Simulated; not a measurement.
# Simulated STM of Pt(110)-(1x2)-Li, longbridge site, part 2 of 2

What would an STM show on Pt(110)-(1x2)-Li, longbridge site at several biases?

Plane-wave DFT, PBE-D3(BJ), built-in PAW (the session's first sound run).

So far, work function, upper face (eV): step 2 (relaxing the slab) 3.74.

## (3) Images and spectra (continued)

Band density in the ca plane at fractional y = 0.000, with atoms of Pt and Li within 0.2 Å of it.

Ten steps, logarithmic in the rise over the least value, from '0' (0.0 Å⁻³) to '9' (1.1 Å⁻³), each cell a mean:
```
23689998525788763379998642100000000000000000
13578886312578641268888642100000000000000000
12356653101345321025666431000000000000000000
01233321122112112112343321000000000000000000
00111111222110122221122110000000000000000000
00111111222110122221122110000000000000000000
01233321122112112112344321000000000000000000
12356653101345321035666431000000000000000000
13578886312578641268888642100000000000000000
23689998525788763379998642100000000000000000
24689998525888873379998743110000000000000000
13589997414788752268887643110000000000000000
12467775202467531135666542110000000000000000
01344432111234321111334332100000000000000000
01122211222111112221112221100000000000000000
00111111222110112221111221000000000000000000
01122211222111112221122221100000000000000000
01344432111244321112334332110000000000000000
12467775202477531135666542110000000000000000
13589997414788752268887643110000000000000000
24689998525888873379998743110000000000000000
```
Columns run along c (16.0 Å, from fractional 0.27 to 0.93 of the cell), rows up along a (7.8 Å). Atoms in or near the plane, at fractional coordinates: Pt at (0.35, 0.00), Pt at (0.35, 0.50), Pt at (0.46, 0.01), Pt at (0.46, 0.49), Pt at (0.58, 0.99), Pt at (0.58, 0.51), Li at (0.63, 0.25).

By hand: a state at energy E under a flat barrier decays with κ = 0.512 √(barrier in eV) Å⁻¹. For the window at +0.05 V the mean barrier is 3.75 − (+0.03) = 3.73 eV, so κ = 0.99 Å⁻¹ for states at the zone centre; the fit gives 1.03 Å⁻¹. It is larger, as for states with momentum along the surface, which decay faster.

Over the biases and setpoints the corrugation runs from 0.36 to 1.0 Å.

## (4) Another functional: hamiltonian.xc = "r2scan"

This step: plane-wave DFT, r2SCAN, built-in PAW; Tersoff-Hamann images, but for the change named below.

The geometry is kept and the functional is r2SCAN; other changes against the main runs: but for the change named below files, cutoff 420 → 500 and no dispersion term, which doesn't act on the electrons.

input.yaml reads:

```yaml
crystal:
  lattice:
    - [7.84, 0.0, 0.0]
    - [0.0, 2.7718585823, 0.0]
    - [0.0, 0.0, 24.3894647095]
  atoms:
    - { symbol: Pt, position: [0.0, 0.0, 0.3485111339] }
    - { symbol: Pt, position: [0.5, 0.0, 0.3485111339] }
    - { symbol: Pt, position: [0.25, 0.5, 0.4053360502] }
    - { symbol: Pt, position: [0.75, 0.5, 0.4053360502] }
    - { symbol: Pt, position: [0.005427237, 0.0, 0.4628630683] }
    - { symbol: Pt, position: [0.494572763, 0.0, 0.4628630683] }
    - { symbol: Pt, position: [0.25, 0.5, 0.5288032408] }
    - { symbol: Pt, position: [0.75, 0.5, 0.5206197723] }
    - { symbol: Pt, position: [-0.014192439, 0.0, 0.5758198954] }
    - { symbol: Pt, position: [0.514192439, 0.0, 0.5758198954] }
    - { symbol: Li, position: [0.25, 0.0, 0.6283628857] }
kpoints:
  mp_grid: { grid: [8, 22, 1] }
hamiltonian:
  xc: r2scan
scf:
  occupations: { method: fermi_dirac, width: 0.05 }
  convergence: { dr2_threshold: 1.0e-09 }
  n_extra_bands: 23
efield:
  axis: 3
  dipole_correction: true
  ramp_position: 0.97
  ramp_width: 0.06
output:
  band_densities: [{ e_range: [-0.4, 0] }, { e_range: [0, 0.4] }]
  write_potential: true
  write_density: true
  volumetric_format: npy
```

Started as:

```
$ dft run input.yaml --threads 4 --pin off --max-ram 6144MiB --backend cpu --events-out ev --progress --plain --runs-dir out
```

The job ended after 7.9 min (4 threads of Arm Neoverse V1, shared host; peak memory 5.7 GiB).

Numbers from this step:

* energy at zero smearing: -125568.6200 eV
* work function, lower face: 5.387 eV
* dipole along the normal: 0.1961 e·Å
* decay constant at -0.4 V: 1.050 Å⁻¹
* decay constant at +0.4 V: 1.054 Å⁻¹
* step between the vacuum levels: -1.633 eV

Tip height over the top atom over a1 and a2. Constant current at the density 5.430e-05 e/Å^3, sample bias -0.4 V.

Ten even steps from '0' (2.49 Å) to '9' (3.22 Å):
```
788999999999988765432100123456
788999999999988765432100123456
788999999999988765431000013456
778999999999987765431000013456
778999999999987765431000013456
778999999999987765421000012456
778999999999987765421000012456
778999999999987765421000012456
778899999999887765321000012356
778899999999887765321000012356
778899999999887765321000012356
778899999999887765321000012356
778899999999887765321000012356
778899999999887765321000012356
778899999999887765321000012356
778999999999987765421000012456
778999999999987765421000012456
778999999999987765421000012456
778999999999987765431000013456
778999999999987765431000013456
788999999999988765431000013456
788999999999988765432100123456
788999999999988765432100123456
788999999999988765432100123456
```
Columns: a1 from 0 to 0.967; rows upwards: a2 from 0 to 0.958.

Tip height over the top atom over a1 and a2. Constant current at the density 3.007e-05 e/Å^3, sample bias +0.4 V.

Values in Å, 12 rows by 16 columns, each cell a mean:
```
3.04 3.13 3.19 3.23 3.24 3.22 3.17 3.09 2.98 2.84 2.70 2.59 2.56 2.64 2.77 2.91
3.03 3.13 3.19 3.23 3.24 3.22 3.17 3.09 2.97 2.84 2.69 2.58 2.55 2.63 2.76 2.90
3.02 3.12 3.19 3.23 3.23 3.21 3.16 3.08 2.96 2.83 2.68 2.57 2.54 2.61 2.75 2.89
3.01 3.12 3.19 3.22 3.23 3.21 3.16 3.07 2.95 2.81 2.67 2.55 2.53 2.60 2.73 2.88
3.01 3.11 3.18 3.22 3.23 3.21 3.15 3.07 2.94 2.80 2.65 2.54 2.51 2.59 2.72 2.87
3.00 3.11 3.18 3.22 3.23 3.21 3.15 3.06 2.94 2.80 2.65 2.53 2.51 2.58 2.72 2.87
3.01 3.11 3.18 3.22 3.23 3.21 3.15 3.07 2.94 2.80 2.65 2.54 2.51 2.58 2.72 2.87
3.01 3.11 3.18 3.22 3.23 3.21 3.16 3.07 2.95 2.81 2.66 2.55 2.52 2.59 2.73 2.87
3.02 3.12 3.19 3.22 3.23 3.21 3.16 3.08 2.96 2.82 2.67 2.56 2.53 2.61 2.74 2.89
3.03 3.12 3.19 3.23 3.23 3.21 3.16 3.08 2.97 2.83 2.69 2.58 2.55 2.62 2.75 2.90
3.03 3.13 3.19 3.23 3.24 3.22 3.17 3.09 2.98 2.84 2.70 2.59 2.56 2.63 2.76 2.91
3.04 3.13 3.20 3.23 3.24 3.22 3.17 3.09 2.98 2.85 2.70 2.59 2.56 2.64 2.77 2.91
```
Columns: a1 from 0 to 0.967; rows upwards: a2 from 0 to 0.958.

The work function comes to 3.75 eV, -0.00 eV from the first level.

## (5) Another functional: hamiltonian.xc = "rpbe"

This step: plane-wave DFT, RPBE, built-in PAW; Tersoff-Hamann images, but for the change named below.

The geometry is kept and the functional is RPBE; other changes against the main runs: but for the change named below files and no dispersion term, which doesn't act on the electrons.

input.yaml: that of step 4 with these lines changed.

```diff
@@ -20,3 +20,3 @@
 hamiltonian:
-  xc: r2scan
+  xc: rpbe
 scf:
```

The job ended after 3 min (4 threads; peak memory 3.9 GiB).

This step gave:

* energy at zero smearing: -125569.9195 eV
* work function, upper face: 3.625 eV
* work function, lower face: 5.189 eV
* dipole along the normal: 0.1878 e·Å
* decay constant at -0.4 V: 1.001 Å⁻¹
* decay constant at +0.4 V: 1.011 Å⁻¹
* step between the vacuum levels: -1.564 eV

Tip height over the top atom over a1 and a2. Constant current at the density 7.207e-05 e/Å^3, sample bias -0.4 V.

Values in Å, 12 rows by 16 columns, each cell a mean:
```
3.05 3.14 3.20 3.23 3.24 3.22 3.18 3.10 3.00 2.85 2.68 2.54 2.48 2.59 2.76 2.91
3.05 3.14 3.20 3.23 3.24 3.22 3.18 3.10 2.99 2.85 2.68 2.53 2.48 2.59 2.75 2.91
3.04 3.13 3.19 3.23 3.24 3.22 3.17 3.09 2.99 2.84 2.67 2.52 2.47 2.58 2.74 2.90
3.03 3.13 3.19 3.23 3.23 3.22 3.17 3.09 2.98 2.83 2.66 2.51 2.46 2.57 2.73 2.89
3.03 3.12 3.19 3.23 3.23 3.21 3.17 3.09 2.98 2.83 2.65 2.50 2.45 2.56 2.72 2.88
3.03 3.12 3.19 3.23 3.23 3.21 3.17 3.08 2.97 2.82 2.65 2.50 2.44 2.55 2.72 2.88
3.03 3.12 3.19 3.23 3.23 3.21 3.17 3.08 2.97 2.83 2.65 2.50 2.44 2.56 2.72 2.88
3.03 3.13 3.19 3.23 3.23 3.22 3.17 3.09 2.98 2.83 2.65 2.50 2.45 2.56 2.73 2.89
3.04 3.13 3.19 3.23 3.23 3.22 3.17 3.09 2.98 2.84 2.66 2.51 2.46 2.57 2.74 2.90
3.04 3.13 3.20 3.23 3.24 3.22 3.18 3.10 2.99 2.85 2.67 2.53 2.47 2.58 2.75 2.90
3.05 3.14 3.20 3.23 3.24 3.22 3.18 3.10 3.00 2.85 2.68 2.53 2.48 2.59 2.75 2.91
3.05 3.14 3.20 3.23 3.24 3.22 3.18 3.10 3.00 2.86 2.68 2.54 2.48 2.59 2.76 2.91
```
Columns: a1 from 0 to 0.963; rows upwards: a2 from 0 to 0.95.

Tip height over the top atom over a1 and a2. Constant current at the density 4.013e-05 e/Å^3, sample bias +0.4 V.

Values in Å, 12 rows by 16 columns, each cell a mean:
```
3.04 3.13 3.20 3.24 3.24 3.23 3.18 3.09 2.99 2.85 2.70 2.58 2.54 2.62 2.76 2.90
3.03 3.13 3.20 3.24 3.24 3.22 3.17 3.09 2.98 2.84 2.69 2.57 2.53 2.62 2.75 2.89
3.03 3.12 3.19 3.23 3.24 3.22 3.17 3.08 2.97 2.83 2.67 2.56 2.52 2.60 2.74 2.88
3.02 3.12 3.19 3.23 3.24 3.22 3.16 3.08 2.96 2.82 2.66 2.54 2.50 2.58 2.72 2.87
3.01 3.11 3.19 3.23 3.24 3.22 3.16 3.07 2.95 2.81 2.65 2.53 2.49 2.57 2.71 2.86
3.01 3.11 3.18 3.23 3.24 3.22 3.16 3.07 2.95 2.80 2.64 2.52 2.48 2.56 2.71 2.86
3.01 3.11 3.18 3.23 3.24 3.22 3.16 3.07 2.95 2.80 2.64 2.52 2.48 2.57 2.71 2.86
3.01 3.11 3.19 3.23 3.24 3.22 3.16 3.07 2.96 2.81 2.65 2.53 2.49 2.58 2.72 2.87
3.02 3.12 3.19 3.23 3.24 3.22 3.17 3.08 2.97 2.82 2.67 2.55 2.51 2.59 2.73 2.88
3.03 3.13 3.20 3.24 3.24 3.22 3.17 3.09 2.98 2.84 2.68 2.57 2.53 2.61 2.75 2.89
3.04 3.13 3.20 3.24 3.24 3.23 3.18 3.09 2.98 2.85 2.69 2.58 2.54 2.62 2.76 2.90
3.04 3.13 3.20 3.24 3.25 3.23 3.18 3.10 2.99 2.85 2.70 2.58 2.54 2.63 2.76 2.90
```
Columns: a1 from 0 to 0.963; rows upwards: a2 from 0 to 0.95.

The work function comes to 3.62 eV, -0.13 eV from the first level.

## (6) A changed input

This step: plane-wave DFT, PBE-D3(BJ), built-in PAW; Tersoff-Hamann images.

A run with a changed input: it repeats the earlier run that gave the images with kpoints.mp_grid.grid from [8, 22, 1] to [2, 6, 1]; its output block differs too.

input.yaml: that of step 5 with these lines changed.

```diff
@@ -18,5 +18,6 @@
 kpoints:
-  mp_grid: { grid: [8, 22, 1] }
+  mp_grid: { grid: [2, 6, 1] }
 hamiltonian:
-  xc: rpbe
+  xc: pbe
+  dispersion: d3bj
 scf:
```

It took 20 s on 4 threads; peak memory 1.6 GiB.

```csv
quantity,this run,earlier run,difference
"work function, upper face (eV)",3.758,3.754,0.0036
"work function, lower face (eV)",5.330,5.356,-0.026
dipole along the normal (e·Å),0.1888,0.1923,-0.0035
decay constant at -0.4 V (Å⁻¹),1.049,1.027,0.022
"corrugation at -0.4 V, setpoint from 3 Å (Å)",1.019,0.8022,0.22
decay constant at +0.4 V (Å⁻¹),1.001,1.036,-0.035
"corrugation at +0.4 V, setpoint from 3 Å (Å)",0.5453,0.7663,-0.22
```

What moves beyond 0.01 in its unit (for the dipole 0.5 % and 5e-5 e·Å, for corrugations under 0.1 Å a tenth of their size): corrugation at +0.4 V, setpoint from 3 Å (-0.221 Å), corrugation at -0.4 V, setpoint from 3 Å (+0.217 Å), dipole along the normal (-0.00352 e·Å), decay constant at +0.4 V (-0.0355 Å⁻¹) and work function, lower face (-0.0257 eV), among others.

The change shows in the results, which are not taken further.

## (7) Varying the input: basis.xc_grid = 2 and scf.occupations.width = 0.01

Another changed input: it repeats the earlier run that gave the images with basis.xc_grid to 2 and scf.occupations.width from 0.05 to 0.01; its output block differs too.

input.yaml: that of step 6 with these lines changed.

```diff
@@ -18,3 +18,3 @@
 kpoints:
-  mp_grid: { grid: [2, 6, 1] }
+  mp_grid: { grid: [8, 22, 1] }
 hamiltonian:
@@ -23,3 +23,3 @@
 scf:
-  occupations: { method: fermi_dirac, width: 0.05 }
+  occupations: { method: fermi_dirac, width: 0.01 }
   convergence: { dr2_threshold: 1.0e-09 }
@@ -36 +36,3 @@
   volumetric_format: npy
+basis:
+  xc_grid: 2
```

Run time: 3.3 min. Hardware: 4 threads; peak memory 4 GiB.

This step gave:

| Item | Value |
| --- | --- |
| energy at zero smearing | -125436.3935 eV |
| work function, upper face | 3.761 eV |
| work function, lower face | 5.357 eV |
| dipole along the normal | 0.1917 e·Å |
| decay constant at -0.4 V | 1.028 Å⁻¹ |
| decay constant at +0.4 V | 1.037 Å⁻¹ |
| step between the vacuum levels | -1.596 eV |

Tip height over the top atom over a1 and a2. Constant current at the density 6.706e-05 e/Å^3, sample bias -0.4 V.

Values in Å, 12 rows by 16 columns, each cell a mean:
```
3.04 3.14 3.20 3.24 3.25 3.23 3.18 3.10 2.99 2.84 2.66 2.50 2.45 2.56 2.74 2.90
3.04 3.14 3.20 3.24 3.25 3.23 3.18 3.10 2.99 2.83 2.65 2.50 2.44 2.56 2.73 2.89
3.03 3.13 3.20 3.24 3.25 3.23 3.18 3.09 2.98 2.83 2.64 2.49 2.43 2.55 2.72 2.89
3.03 3.13 3.20 3.24 3.24 3.22 3.17 3.09 2.97 2.82 2.63 2.48 2.42 2.54 2.71 2.88
3.02 3.12 3.19 3.23 3.24 3.22 3.17 3.08 2.97 2.81 2.62 2.47 2.41 2.53 2.70 2.87
3.02 3.12 3.19 3.23 3.24 3.22 3.17 3.08 2.97 2.81 2.62 2.46 2.41 2.52 2.70 2.87
3.02 3.12 3.19 3.23 3.24 3.22 3.17 3.08 2.97 2.81 2.62 2.46 2.41 2.53 2.70 2.87
3.03 3.13 3.19 3.24 3.24 3.22 3.17 3.09 2.97 2.82 2.63 2.47 2.42 2.53 2.71 2.88
3.03 3.13 3.20 3.24 3.24 3.23 3.17 3.09 2.98 2.82 2.64 2.48 2.43 2.54 2.72 2.88
3.04 3.13 3.20 3.24 3.25 3.23 3.18 3.09 2.98 2.83 2.65 2.49 2.44 2.55 2.73 2.89
3.04 3.14 3.20 3.24 3.25 3.23 3.18 3.10 2.99 2.84 2.66 2.50 2.45 2.56 2.73 2.90
3.04 3.14 3.20 3.24 3.25 3.23 3.18 3.10 2.99 2.84 2.66 2.50 2.45 2.57 2.74 2.90
```
Columns: a1 from 0 to 0.963; rows upwards: a2 from 0 to 0.95.

Tip height over the top atom over a1 and a2. Constant current at the density 3.538e-05 e/Å^3, sample bias +0.4 V.

Ten even steps from '0' (2.48 Å) to '9' (3.24 Å):
```
678999999998876543210012346
678999999998876543210012345
678999999998876543110012345
678999999998876542110012345
678899999998876542100012345
678899999998776532100012345
678899999998776432100012345
678899999998776432100001345
678899999998766432100001345
678899999998765432100001345
678899999998766432100001345
678899999998776432100001345
678899999998776432100012345
678899999998776532100012345
678899999998876542100012345
678999999998876542110012345
678999999998876543110012345
678999999998876543210012345
678999999998876543210012346
678999999998876543210112346
```
Columns: a1 from 0 to 0.963; rows upwards: a2 from 0 to 0.95.

```
                                    quantity  this run  earlier run  difference
              work function, upper face (eV)     3.761        3.754      0.0071
              work function, lower face (eV)     5.357        5.356      0.0014
               dipole along the normal (e·Å)    0.1917       0.1923     -6.9e-4
              decay constant at -0.4 V (Å⁻¹)     1.028        1.027      7.6e-4
corrugation at -0.4 V, setpoint from 3 Å (Å)    0.8541       0.8022       0.052
              decay constant at +0.4 V (Å⁻¹)     1.037        1.036      3.2e-4
corrugation at +0.4 V, setpoint from 3 Å (Å)    0.7646       0.7663     -0.0017
```

What moves beyond 0.01 in its unit (for the dipole 0.5 % and 5e-5 e·Å, for corrugations under 0.1 Å a tenth of their size): corrugation at -0.4 V, setpoint from 3 Å (+0.0518 Å).

## (8) What came out

```
work function                                                        : 3.75 eV
filled states, sample bias -0.05 V, setpoint the mean density at 3 Å : corrugation 0.72 Å, highest over Li
filled states, sample bias -0.05 V, setpoint the mean density at 5 Å : corrugation 0.47 Å, highest over Li
filled states, sample bias -0.4 V, setpoint the mean density at 3 Å  : corrugation 0.80 Å, highest over Li
filled states, sample bias -0.4 V, setpoint the mean density at 5 Å  : corrugation 0.55 Å, highest over Li
filled states, sample bias -1.2 V, setpoint the mean density at 3 Å  : corrugation 0.88 Å, highest over Li
filled states, sample bias -1.2 V, setpoint the mean density at 5 Å  : corrugation 0.61 Å, highest over Li
empty states, sample bias +0.05 V, setpoint the mean density at 3 Å  : corrugation 0.58 Å, highest over Li
empty states, sample bias +0.05 V, setpoint the mean density at 5 Å  : corrugation 0.36 Å, highest over Li
empty states, sample bias +0.4 V, setpoint the mean density at 3 Å   : corrugation 0.77 Å, highest over Li
empty states, sample bias +0.4 V, setpoint the mean density at 5 Å   : corrugation 0.52 Å, highest over Li
empty states, sample bias +1.2 V, setpoint the mean density at 3 Å   : corrugation 1.0 Å, highest over Pt
empty states, sample bias +1.2 V, setpoint the mean density at 5 Å   : corrugation 0.83 Å, highest over Li
```

What this shows: The bright spots lie over Li in the filled states and over Li or, by bias and height, over Pt in the empty states, with corrugations from 0.36 to 1.0 Å. Between 3 and 5 Å the density falls as exp(−2κz) with κ from 1.00 to 1.06 Å⁻¹, so the current drops by a factor of 7.4 to 8.4 per ångström. Windows of 0.1 eV or less hold few states of the mesh, so their images are sensitive to sampling. The Tersoff-Hamann model takes an s-wave tip and leaves out forces between tip and sample. The in-plane cell was held at the value typed in, not relaxed. Spin-orbit coupling is left out, which matters for the bands of elements this heavy.

[Logs are printed without paths, hosts, clocks, repeated set-up lines and the standing remarks that a program may print on its own settings, such as how far it seeks lower states.]

[Hosts, paths, dates, database ids (printed as entryN), source tags and the programs' standing remarks are cut or masked in the printed files.]
